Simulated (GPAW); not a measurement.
Records of electronic-structure calculations.

**Alpha-Al2Se3 ferroelectric layer monolayer: work function by functional and basis**

The cell holds 5 atoms: 3 Se and 2 Al. Its edges and angles: a = 3.790 Å, b = 3.790 Å, c = 20.272 Å, α = 90.0°, β = 90.0°, γ = 120.0°. Vacuum lies along c.

| Item | Value |
| --- | --- |
| method | GPAW, PAW setups; slab in vacuum (and 2 further levels or steps) |
| program | GPAW 26.7.0 |
| settings of one run | mode pw, cutoff 400 eV, PBE, k mesh (9, 9), fermi-dirac smearing, smearing width 0.05 eV, nbands 200, dipole on, probe 4.8 Å, vac 7 Å |
| cost | 10 runs, 16 min in all on 1 thread of AMD EPYC 7R13 (Zen 3), shared host (the runs of this entry) |
| notes | The levels nearest the Fermi level on the mesh lie 1.69 eV apart, so the slab is gapped there: the smearing puts the Fermi level inside the gap, and from either face the ionisation energy is the work function plus 0.85 eV. Both are Kohn-Sham levels on the mesh, and semilocal gaps are too small, so the affinity tends to come out too large and the ionisation energy too small. Work functions of a gapped slab move with the place of the Fermi level in the gap; over the runs without a planted fault the highest filled level on the mesh lies 6.31 (lcao) to 6.85 eV (vdW-DF2) under the upper vacuum level. The relaxation of atoms and cell ran in a fully periodic cell without the dipole layer, so the atoms of this polar layer felt a small spurious field. The layer’s cell and atoms come from the relaxation; spin-orbit coupling and temperature are left out. |
| work function, upper and lower face (Fermi level placed in the gap by the smearing) | 5.632 and 3.877 eV |
| ionisation energy from the upper face (highest filled level on the mesh) | 6.48 eV |
| electron affinity from the upper face (lowest empty Kohn-Sham level on the mesh) | 4.79 eV |
| dipole along the normal | -0.120 e Å |

With plane waves and PBE the ionisation energy from the upper face is 6.48 eV and the Kohn-Sham electron affinity 4.79 eV. The two faces differ by 1.8 eV, the step that the slab's dipole makes (e p/(ε0 A) gives 1.8 eV), so the dipole layer is needed.

[Hosts, paths, dates, database ids (printed as entryN), source tags and the programs' standing remarks are cut or masked in the printed files.]
